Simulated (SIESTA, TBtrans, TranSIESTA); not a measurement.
# 5 atomic layers of AlAs(001), As-terminated, between Al(100) leads: electron transport, part 2 of 5

A study of how the conductance of 5 atomic layers of AlAs(001), As-terminated, between Al(100) leads changes with the level of theory. The current runs along the third cell vector; the first and last atoms are layers of the leads.

SIESTA 5.4.2, TranSIESTA 5.4.2 and TBtrans 5.4.2; PBE, numerical atomic orbitals (DZP), PseudoDojo norm-conserving files converted to PSML; other levels are named step by step (the session's first sound run).

So far. Step 2 (The electrode): SIESTA lists orbital radii in bohr. The longest on the lead's atoms, 7.97 bohr, is 4.22 Å, so two such orbitals overlap up to 8.43 Å; the nearest atoms of layers two apart are 10.30 Å apart. The projectors of the pseudopotentials let the Hamiltonian reach a little farther than the overlap.

**3. The junction at zero bias, case PBE, DZP**

This step: PBE, numerical atomic orbitals (DZP), PseudoDojo norm-conserving files converted to PSML; open system by non-equilibrium Green functions (TranSIESTA 5.4.2).

The scattering region is made self-consistent with the leads attached; the density comes from a contour in the complex plane, and the charge is free to flow in or out.

Contents of DEV.fdf:

```
SystemLabel DEV
NumberOfAtoms 31
NumberOfSpecies 2
%block ChemicalSpeciesLabel
  1 13 Al
  2 33 As
%endblock ChemicalSpeciesLabel
LatticeConstant 1.0 Ang
%block LatticeVectors
  4.040000 0.000000 0.000000
  0.000000 4.040000 0.000000
  0.000000 0.000000 32.862418
%endblock LatticeVectors
AtomicCoordinatesFormat Ang
%block AtomicCoordinatesAndAtomicSpecies
  0.000000 0.000000 1.010000 1
  2.020000 2.020000 1.010000 1
  2.020000 0.000000 3.030000 1
  0.000000 2.020000 3.030000 1
  0.000000 0.000000 5.050000 1
  2.020000 2.020000 5.050000 1
  2.020000 0.000000 7.070000 1
  0.000000 2.020000 7.070000 1
  0.000000 0.000000 9.090000 1
  2.020000 2.020000 9.090000 1
  2.020000 0.000000 11.110000 1
  0.000000 2.020000 11.110000 1
  0.000000 0.000000 12.548749 2
  2.020000 0.000000 13.984979 1
  2.020000 2.020000 15.421209 2
  0.000000 2.020000 16.857439 1
  0.000000 0.000000 18.293669 2
  2.020000 0.000000 19.732418 1
  0.000000 2.020000 19.732418 1
  0.000000 0.000000 21.752418 1
  2.020000 2.020000 21.752418 1
  2.020000 0.000000 23.772418 1
  0.000000 2.020000 23.772418 1
  0.000000 0.000000 25.792418 1
  2.020000 2.020000 25.792418 1
  2.020000 0.000000 27.812418 1
  0.000000 2.020000 27.812418 1
  0.000000 0.000000 29.832418 1
  2.020000 2.020000 29.832418 1
  2.020000 0.000000 31.852418 1
  0.000000 2.020000 31.852418 1
%endblock AtomicCoordinatesAndAtomicSpecies
XC.Functional GGA
XC.Authors PBE
PAO.BasisSize DZP
PAO.EnergyShift 0.01 Ry
PAO.SplitNorm 0.15
Mesh.Cutoff 250 Ry
ElectronicTemperature 300 K
Spin non-polarized
MaxSCFIterations 200
SCF.MustConverge true
SCF.DM.Tolerance 0.002
SCF.H.Tolerance 0.03 eV
TS.SCF.DM.Tolerance 0.0001
TS.SCF.H.Tolerance 2.205e-04 Ry
SCF.Mixer.Method Pulay
SCF.Mixer.Weight 0.05
SCF.Mixer.History 10
WriteMullikenPop 1
%block kgrid.MonkhorstPack
  6 0 0 0.0
  0 6 0 0.0
  0 0 2 0.0
%endblock kgrid.MonkhorstPack
%block TS.Elecs
  Left
  Right
%endblock TS.Elecs
%block TS.Elec.Left
  HS ELEC.TSHS
  DM-init bulk
  chemical-potential Left
  semi-inf-direction -A3
  electrode-position 1
  bulk true
  Eta 0.0001 eV
  Out-of-core true
  tbt.Out-of-core false
%endblock TS.Elec.Left
%block TS.Elec.Right
  HS ELEC.TSHS
  DM-init bulk
  chemical-potential Right
  semi-inf-direction +A3
  electrode-position end -1
  bulk true
  Eta 0.0001 eV
  Out-of-core true
  tbt.Out-of-core false
%endblock TS.Elec.Right
%block TS.ChemPots
  Left
  Right
%endblock TS.ChemPots
%block TS.ChemPot.Left
  mu V/2
  contour.eq
    begin
      C-Left
      T-Left
    end
%endblock TS.ChemPot.Left
%block TS.Contour.C-Left
  part circle
  from -60.0 eV + V/2 to -10 kT + V/2
  points 40
  method g-legendre
%endblock TS.Contour.C-Left
%block TS.Contour.T-Left
  part tail
  from prev to inf
  points 10
  method g-fermi
%endblock TS.Contour.T-Left
%block TS.ChemPot.Right
  mu -V/2
  contour.eq
    begin
      C-Right
      T-Right
    end
%endblock TS.ChemPot.Right
%block TS.Contour.C-Right
  part circle
  from -60.0 eV - V/2 to -10 kT - V/2
  points 40
  method g-legendre
%endblock TS.Contour.C-Right
%block TS.Contour.T-Right
  part tail
  from prev to inf
  points 10
  method g-fermi
%endblock TS.Contour.T-Right
TS.Elecs.Neglect.Principal true
TS.Contours.Eq.Pole 2.5 eV
%block TS.Contours.nEq
  neq
%endblock TS.Contours.nEq
%block TS.Contour.nEq.neq
  part line
  from -|V|/2 - 5 kT to |V|/2 + 5 kT
  delta 0.02 eV
  method mid-rule
%endblock TS.Contour.nEq.neq
Diag.ParallelOverK true
SaveElectrostaticPotential true
DM.UseSaveDM true
SolutionMethod transiesta
TS.Voltage 0 eV
TS.SCF.dQ.Converge false
TS.Contours.nEq.Eta 0.005 eV
```

Command:

```console
$ OMP_NUM_THREADS=1 mpirun -n 4 siesta DEV.fdf > dzp.scf0.out
```

The log of the run:

```text
[set-up: chosen lines alone; mixer, timer, moment and ruler lines and repeats of a warning are left out throughout]
                           *  WELCOME TO SIESTA  *
reinit: Reading from file DEV.fdf
reinit: System Label: DEV
Semicore shell(s) with 10 electrons included in the valence for As
# WARNING: This information might be incomplete!
siesta: System type = bulk
initatomlists: Number of atoms, orbitals, and projectors:     31   418   558
redata: Spin configuration                          = none
redata: Mesh Cutoff                                 =   250.0000 Ry
redata: Max. number of SCF Iter                     =      200
Total number of electrons:   129.000000
siesta: k-grid: Number of k-points = 46
Electrode: Left has very few k-points in the semi-infinite direction, at least 20 is recommended.
ts: Voltage                                         =    0.0000 Volts
ts: Electronic temperature                          =  300.000000 K
ts: Solution method                                 =    BTD
ts:           >> Electrodes <<
ts: >> Left
ts:   Semi-infinite direction for electrode         = negative wrt. E3
ts:   Chemical shift                                =    0.000000 eV
ts:   Electronic temperature                        =  300.000000 K
ts:   Bulk H, S in electrode region                 =    T
ts: >> Right
ts:   Semi-infinite direction for electrode         = positive wrt. E3
ts:   Chemical shift                                =    0.000000 eV
ts:   Electronic temperature                        =  300.000000 K
ts:   Bulk H, S in electrode region                 =    T
ts:            >> Residual contour <<
ts:    Number of poles                              =   16
ts:          >> Equilibrium contour <<
 Left principal cell is perfect!
 Right principal cell is perfect!
Attempting to read DM, EDM from TSDE file... Failed...
Attempting to read DM from file... Failed...
transiesta: Initialization run using siesta
InitMesh: MESH = 40 x 40 x 320 = 512000
InitMesh: Mesh cutoff (required, used) =   250.000   262.061 Ry
[...]
iscf     Eharris(eV)        E_KS(eV)     FreeEng(eV)     dDmax    Ef(eV) dHmax(eV)
   scf:    1   -10199.882849   -10372.583842   -10372.601864  1.642188 -4.433741 77.783953
   scf:    2    -8330.360956    -9819.546299    -9819.586601  0.373563 -5.977434286.165906
   scf:    3   -10416.170695   -10416.981933   -10417.003723  0.301569 -4.607938  4.874109
   scf:    4   -10417.711672   -10417.467310   -10417.491037  0.010568 -4.624037  5.872072
   scf:    5   -10417.737371   -10417.651393   -10417.676125  0.006151 -4.675089  4.877532
   scf:    6   -10414.943852   -10417.024191   -10417.049529  0.019644 -4.752406 10.536688
   scf:    7   -10417.296304   -10417.163585   -10417.188892  0.001678 -4.749786  9.583964
   scf:    8   -10416.571694   -10416.880167   -10416.905534  0.003248 -4.755005 11.461405
   scf:    9   -10416.099776   -10416.515391   -10416.540591  0.010189 -4.820555 12.978557
   scf:   10   -10418.235432   -10417.770987   -10417.795975  0.018397 -4.796426  2.625863
   scf:   11   -10417.711880   -10417.745997   -10417.771039  0.011206 -4.866951  3.551766
   scf:   12   -10417.830165   -10417.841662   -10417.866779  0.006359 -4.860194  0.257057
   scf:   13   -10417.837342   -10417.839955   -10417.865053  0.001593 -4.867770  0.524180
   scf:   14   -10417.843145   -10417.842421   -10417.867506  0.000629 -4.872656  0.113267
   scf:   15   -10417.842529   -10417.842500   -10417.867598  0.000251 -4.872618  0.033208
   scf:   16   -10417.842538   -10417.842523   -10417.867618  0.000184 -4.872514  0.009120
SCF Convergence by DM+H criterion
max |DM_out - DM_in|         :     0.0001843703
max |H_out - H_in|      (eV) :     0.0091199443
SCF cycle converged after 16 iterations
[...]
*  WELCOME TO TRANSIESTA  *
[...]
transiesta: Initializing bulk DM in electrodes.
[...]
transiesta: Charge distribution, target =    129.00000
Total charge                  [Q]  :    128.97840
Device                        [D]  :     78.70964
Left                          [E1] :    21.60762
Left                 / device [C1] :     2.30883
Right                         [E2] :    21.60762
Right                / device [C2] :     2.35231
Other                         [O]  :      2.39238
Excess charge                [dQ]  : -2.16016E-02
ts-q:         D        E1        C1        E2        C2         dQ
ts-q:    78.635    21.608     2.159    21.608     2.309 -0.289E+00
[...]
iscf     Eharris(eV)        E_KS(eV)     FreeEng(eV)     dDmax    Ef(eV) dHmax(eV)
ts-scf:    1   -10924.004367   -10928.620808   -10928.620808  0.055862 -4.872514  5.775025
ts-q:   225.900    21.608     2.960    21.608  -294.217 -0.149E+03
ts-scf:    2   949696.642004   284480.676766   284480.676766 68.792597 -4.872514**********
ts-q:    80.822    21.608     2.952    21.608     2.921  0.330E+01
ts-scf:    3   -11516.942663   -10933.767080   -10933.767080 68.447187 -4.872514 32.492155
ts-q:    79.352    21.608     2.613    21.608     2.412  0.984E+00
[... further lines left out ...]
ts-q:    78.720    21.608     2.315    21.608     2.363  0.548E-02
ts-scf:   16   -10932.578109   -10932.583288   -10932.583288  0.000072 -4.872514  0.164532
ts-q:    78.721    21.608     2.315    21.608     2.363  0.718E-02
ts-scf:   17   -10932.619962   -10932.601173   -10932.601173  0.000179 -4.872514  0.163224
ts-q:    78.719    21.608     2.315    21.608     2.363  0.491E-02
ts-scf:   18   -10932.548062   -10932.575264   -10932.575264  0.001015 -4.872514  0.109527
ts-q:    78.719    21.608     2.316    21.608     2.362  0.523E-02
ts-scf:   19   -10932.580239   -10932.577681   -10932.577681  0.000419 -4.872514  0.076989
ts-q:    78.719    21.608     2.316    21.608     2.362  0.437E-02
ts-scf:   20   -10932.554976   -10932.566568   -10932.566568  0.000341 -4.872514  0.051895
ts-q:    78.718    21.608     2.316    21.608     2.362  0.388E-02
ts-scf:   21   -10932.555493   -10932.561180   -10932.561180  0.000369 -4.872514  0.011824
ts-q:    78.718    21.608     2.317    21.608     2.361  0.355E-02
ts-scf:   22   -10932.553663   -10932.557517   -10932.557517  0.000232 -4.872514  0.015522
ts-q:    78.718    21.608     2.316    21.608     2.362  0.332E-02
ts-scf:   23   -10932.551900   -10932.554775   -10932.554775  0.000242 -4.872514  0.005483
ts-q:    78.718    21.608     2.316    21.608     2.362  0.315E-02
ts-scf:   24   -10932.551230   -10932.553047   -10932.553047  0.000145 -4.872514  0.003261
ts-q:    78.718    21.608     2.316    21.608     2.361  0.318E-02
ts-scf:   25   -10932.553066   -10932.553050   -10932.553050  0.000068 -4.872514  0.005380
ts-q:    78.718    21.608     2.316    21.608     2.361  0.339E-02
ts-scf:   26   -10932.558656   -10932.555797   -10932.555797  0.000125 -4.872514  0.003008
ts-q:    78.718    21.608     2.316    21.608     2.361  0.329E-02
ts-scf:   27   -10932.554171   -10932.555010   -10932.555010  0.000052 -4.872514  0.000952
SCF Convergence by DM+H criterion
max |DM_out - DM_in|         :     0.0000523273
max |H_out - H_in|      (eV) :     0.0009522184
     Q(TS) - Q(dev)          :     0.0032910743
SCF cycle converged after 27 iterations
[...]
siesta: E_KS(eV) =           -10417.6581
[...]
Max    2.512619    constrained
[...]
Max    2.512619    constrained
[...]
transiesta: Charge distribution, target =    129.00000
Total charge                  [Q]  :    129.00329
Device                        [D]  :     78.71799
Left                          [E1] :    21.60762
Left                 / device [C1] :     2.31637
Right                         [E2] :    21.60762
Right                / device [C2] :     2.36132
Other                         [O]  :      2.39238
Excess charge                [dQ]  :  3.29107E-03
[...]
siesta: Final energy (eV):
siesta:  Band Struct. =   -2203.741374
siesta:       Kinetic =    6886.414572
siesta:       Hartree =   11143.152591
siesta:         Edftu =       0.000000
siesta:       Eso     =       0.000000
siesta:    Ext. field =       0.000000
siesta:         Exch. =   -2550.421268
siesta:         Corr. =    -219.966748
siesta:     Bulk bias =       0.000000
siesta:   Exch.-corr. =   -2770.388016
siesta:  Ion-electron =  -29233.066351
siesta:       Ion-ion =    3556.229105
siesta:       Ekinion =       0.000000
siesta: D3 dispersion =       0.000000
siesta:         Total =  -10417.658099
ts:         E-dN  =       0.000000
ts:     Band Stru =   -1781.464140
ts:       Kinetic =    6531.433527
ts:      Ion-elec =  -29392.982217
ts:         Total =  -10932.555010
siesta:         Fermi =      -4.872514
siesta: Atomic forces (eV/Ang):
siesta:      1   -0.000000    0.000000   -0.000718
siesta:      2   -0.000000    0.000000   -0.000805
siesta:      3    0.000000    0.000000   -0.008754
siesta:      4   -0.000000   -0.000001   -0.009706
siesta:      5   -0.000000   -0.000005    0.007798
siesta:      6    0.000000   -0.000010   -0.005780
siesta:      7    0.000001   -0.000016   -0.100454
siesta:      8   -0.000001    0.000029   -0.165391
siesta:      9   -0.000000    0.000003   -0.364742
siesta:     10   -0.000000    0.000001    0.443981
siesta:     11   -0.000000   -0.000004   -2.288756
siesta:     12   -0.000000   -0.000001   -1.486770
siesta:     13    0.000000    0.000004    2.512619
siesta:     14   -0.000000   -0.000001    1.010826
siesta:     15    0.000001    0.000002    0.001862
siesta:     16   -0.000001   -0.000001   -1.011321
siesta:     17    0.000002    0.000001   -2.511015
siesta:     18   -0.000000   -0.000003    1.501083
siesta:     19   -0.000001   -0.000002    2.301849
siesta:     20   -0.000000    0.000002    0.365035
siesta:     21   -0.000000   -0.000001   -0.461813
siesta:     22   -0.000000    0.000002    0.014853
siesta:     23    0.000000    0.000001   -0.001633
siesta:     24   -0.000001    0.000002    0.177854
siesta:     25   -0.000001    0.000005    0.042954
siesta:     26    0.000001   -0.000005    0.003667
siesta:     27    0.000001   -0.000005   -0.008134
siesta:     28    0.000000    0.000000    0.019219
siesta:     29   -0.000000   -0.000000    0.019597
siesta:     30   -0.000000    0.000000    0.003821
siesta:     31   -0.000000    0.000000    0.003811
siesta: ----------------------------------------
siesta:    Tot    0.000000   -0.000000    0.005035
[...]
WARNING: BASIS_ENTHALPY and BASIS_HARRIS_ENTHALPY files are deprecated. They will be removed in future releases.
[...]
Mulliken Atomic Populations:
Atom #   charge [q] valence [e]  Species
     1     0.000000    3.000000  Al
     2     0.000000    3.000000  Al
     3    -0.000116    3.000116  Al
     4    -0.000054    3.000054  Al
     5     0.003089    2.996911  Al
     6     0.003329    2.996671  Al
     7     0.016375    2.983625  Al
     8     0.015384    2.984616  Al
     9     0.036071    2.963929  Al
    10     0.026985    2.973015  Al
    11    -0.114077    3.114077  Al
    12    -0.224117    3.224117  Al
    13     0.548299   14.451701  As
    14    -0.631478    3.631478  Al
    15     0.637774   14.362226  As
    16    -0.631709    3.631709  Al
    17     0.548153   14.451847  As
    18    -0.222753    3.222753  Al
    19    -0.113123    3.113123  Al
    20     0.049172    2.950828  Al
    21     0.022416    2.977584  Al
    22     0.005526    2.994474  Al
    23     0.006032    2.993968  Al
    24     0.006483    2.993517  Al
    25     0.008042    2.991958  Al
    26     0.000677    2.999323  Al
    27     0.000661    2.999339  Al
    28    -0.000202    3.000202  Al
    29    -0.000130    3.000130  Al
    30    -0.000000    3.000000  Al
    31    -0.000000    3.000000  Al
--------------------
 Total    -0.003291
[...]
Job completed
Job completed
```

Wall time 7.1 min (4 MPI ranks of Arm Neoverse V1, shared host); peak memory 1.6 GiB.

Numbers from this step:

```
orbitals                         : 418
excess charge of the open region : 0.00329 e
```

The open region is not held to a fixed charge; it ends 0.0033 electron over neutrality, which is small. The largest force on an atom between the electrode layers and over 3 Å from them is 2.5 eV/Å, so this geometry lies well off its minimum at this level.

[end of part 2 of 5]

[Logs are printed without paths, hosts, clocks, repeated set-up lines and the standing remarks that a program may print on its own settings, such as how far it seeks lower states.]

[Hosts, paths, dates, database ids (printed as entryN), source tags and the programs' standing remarks are cut or masked in the printed files.]

[The hand estimate by Mott's formula is printed only where it lies within 25 % of the full integral.]
